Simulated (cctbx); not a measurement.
## Diagnosing a refinement

Cell a = 6.4440 Å, b = 9.5990 Å, c = 7.9520 Å, α = 90.00°, β = 90.00°, γ = 90.00°; space group Cmcm (no. 63). The compound is TiPS4.

The data are simulated with cctbx, not measured: Mo Kα, λ = 0.71073 Å, to d = 0.7 Å, 70 % of the full sphere, strongest reflection 5000 counts, noise from counting, a 3 % proportional error and a noise floor of 8 counts (s.d.); no absorption, and some extinction, which the refinements don't model.

An anisotropic refinement with weights 1/σ² prints:

```text
Rint 0.053, 424 unique reflections to 0.70 A
cycle     R1     wR2    GooF  max shift (A)
   1  0.2766  0.5488  12.489   0.00000
final R1 0.2766 wR2 0.5488 GooF 12.489  parameters 20  data/parameter 21.2
atom        x        y        z      Ueq    occ   su(xyz)  su(Uiso or U11)
Ti1    0.00000  0.00000  0.50000   0.0199  1.000  0.00000  0.0043
O1     0.50000  0.74558  0.44934   0.0194  1.000  0.00362  0.0127
S1     0.25918  0.96288  0.25000   0.0216  1.000  0.00161  0.0045
P1     0.50000  0.14717  0.75000   0.0162  1.000  0.00135  0.0058
difference map: max 24.93 min -6.85 rms 1.35
Q1    0.0000  0.2436  0.0502    8   26.09  0.02 A from O1
Q2    0.0000  0.3483  0.2500    4    7.88  0.04 A from P1
Q3    0.0000  0.1513  0.2500    4    6.39  1.83 A from O1
Q4    0.0000  0.2510  0.2500    4    3.97  0.98 A from P1
Q5    0.2178  0.4839  0.2500    8    3.65  0.25 A from S1
Q6    0.0000  0.1523  0.6502    8    3.29  1.83 A from O1
```

**Question.** Can this result stand? If not, what is the likely fault?

Mend it. The fault: wrong element: O1 is S. Against the right model at the same level, R1 goes from 0.0203 to 0.2766 and GooF from 0.93 to 12.49 and the top difference peak, 26.1 e/Å³, lies on O1. O1 has 8 electrons too few, yet its U moves the other way: dispersion, the scale or a false minimum can outweigh the electron count.

The compound is TiPS4. The right model at the same level gives:

```text
Rint 0.053, 424 unique reflections to 0.70 A
cycle     R1     wR2    GooF  max shift (A)
   1  0.0446  0.0920   2.094   0.00182
   2  0.0203  0.0410   0.933   0.00000
final R1 0.0203 wR2 0.0410 GooF 0.933  parameters 20  data/parameter 21.2
atom        x        y        z      Ueq    occ   su(xyz)  su(Uiso or U11)
Ti1    0.00000  0.00000  0.50000   0.0198  1.000  0.00000  0.0003
S1     0.50000  0.74547  0.44948   0.0193  1.000  0.00008  0.0003
S2     0.25905  0.96292  0.25000   0.0218  1.000  0.00010  0.0003
P1     0.50000  0.14736  0.75000   0.0165  1.000  0.00009  0.0004
difference map: max 0.59 min -0.64 rms 0.13
Q1    0.1032  0.0762  0.7500    8    0.61  1.07 A from S2
Q2    0.0911  0.0896  0.2500    8    0.55  1.63 A from S2
Q3    0.0000  0.1824  0.5133    8    0.50  0.79 A from S1
Q4    0.1467  0.1855  0.2500    8    0.48  1.86 A from P1
Q5    0.2122  0.3632  0.5363   16    0.48  1.90 A from S1
Q6    0.0000  0.2594  0.1709    8    0.47  0.97 A from S1
```

The model was made for the exercise: a known structure type with other elements put in, its volume estimated, not relaxed; displacement parameters are assumed.

Measured cost of the runs behind these results (cctbx, TiPS4), all on 1 thread of Arm Neoverse N1, shared host:

| run | wall time |
| --- | --- |
| refinement | 0.95 s |
| refinement (altered settings) | 0.65 s |

[Middle refinement cycles are left out of these outputs.]

[Logs are printed without paths, hosts, clocks, repeated set-up lines and the standing remarks that a program may print on its own settings, such as how far it seeks lower states.]
